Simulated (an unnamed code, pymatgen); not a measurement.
## Powder pattern of YFeRh

```
sample
1.0
    4.9972407800     0.0000000000     0.0000000000
    0.0000000000     5.5806737400     0.0000000000
    0.0000000000     0.0000000000     7.4217435600
Rh Y Fe
4 4 4
Direct
0.00000000 0.00000000 0.00000000
0.50000000 0.00000000 0.50000000
0.50000000 0.50000000 0.50000000
0.00000000 0.50000000 0.00000000
0.00000000 0.25000000 0.62002000
0.00000000 0.75000000 0.37998000
0.50000000 0.75000000 0.12002000
0.50000000 0.25000000 0.87998000
0.25000000 0.25000000 0.25000000
0.75000000 0.25000000 0.25000000
0.75000000 0.75000000 0.75000000
0.25000000 0.75000000 0.75000000
```

The structure is made up (other elements in a known structure type) and was relaxed with DFT (PBE) in that symmetry; it need not be stable.

Predict the lines for neutrons of λ = 2.52 Å, 5° to 120° (lines of intensity 0.5 or more), with no thermal factor.

| 2θ (°) | d (Å) | I | hkl |
| --- | --- | --- | --- |
| 32.817 | 4.4604 | 14.1 | 011 |
| 39.698 | 3.7109 | 2.8 | 002 |
| 53.687 | 2.7903 | 22.1 | 020 |
| 57.295 | 2.6282 | 37.1 | 112 |
| 60.567 | 2.4986 | 2.5 | 200 |
| 65.959 | 2.3147 | 67.0 | 121 |
| 67.713 | 2.2617 | 57.8 | 013 |
| 68.801 | 2.2302 | 52.4 | 022 |
| 69.265 | 2.2171 | 27.6 | 103 |
| 70.621 | 2.1799 | 100.0 | 211 |
| 74.881 | 2.0726 | 53.4 | 202 |
| 85.205 | 1.8614 | 10.7 | 220 |
| 85.544 | 1.8554 | 5.4 | 004 |
| 88.580 | 1.8044 | 3.1 | 031 |
| 97.432 | 1.6768 | 4.1 | 213 |
| 98.452 | 1.6638 | 5.5 | 222 |
| 105.980 | 1.5779 | 19.5 | 132 |
| 109.276 | 1.5450 | 2.8 | 024 |
| 115.525 | 1.4896 | 20.8 | 204 |
| 115.873 | 1.4868 | 39.0 | 033 |
| 118.481 | 1.4663 | 19.8 | 312 |
| 118.935 | 1.4628 | 72.3 | 231 |

The strongest lines are 211 at 70.62°, 231 at 118.94° and 121 at 65.96°. These are simulated lines (pymatgen; kinematic powder neutron diffraction, constant wavelength, bound coherent scattering lengths of natural elements, Lorentz factor 1/(sin² θ cos θ), nuclear scattering alone).

Intensity goes as |F|² × multiplicity × Lorentz factor, with F = Σ b exp(−B s²) × Σ exp 2πi(hx + ky + lz) over the elements, s = sin θ/λ (b in fm):

| hkl | s (Å⁻¹) | Rh: b·T × phase sum | Y: b·T × phase sum | Fe: b·T × phase sum | abs F | m | L | I |
| --- | --- | --- | --- | --- | --- | --- | --- | --- |
| 211 | 0.229 | 5.88 × (0.00) | 7.75 × (2.74) | 9.45 × (4.00) | 59.0 | 8 | 3.7 | 100.0 |
| 011 | 0.112 | 5.88 × (0.00) | 7.75 × (2.74) | 9.45 × (-4.00) | 16.6 | 4 | 13.1 | 14.0 |
| 202 | 0.241 | 5.88 × (4.00) | 7.75 × (0.25) | 9.45 × (4.00) | 63.3 | 4 | 3.4 | 53.4 |

For 211, |F| is 64 % of what all atoms in phase would give; for 011 it is 18 %.

Wall times of the underlying runs (YFeRh), all on 4 threads of AMD EPYC 9R45 (Zen 5), shared host:

| program | run | level | atoms | k-mesh | cutoff | wall time |
| --- | --- | --- | --- | --- | --- | --- |
| pymatgen | neutron powder pattern | – | – | – | – | 1 s |
| unnamed code | cell relaxation | PBE, spin-polarised | 6 | 7×7×7 | 420 eV | 35 s |

[Logs are printed without paths, hosts, clocks, repeated set-up lines and the standing remarks that a program may print on its own settings, such as how far it seeks lower states.]

[A formula made up here can match a known compound.]
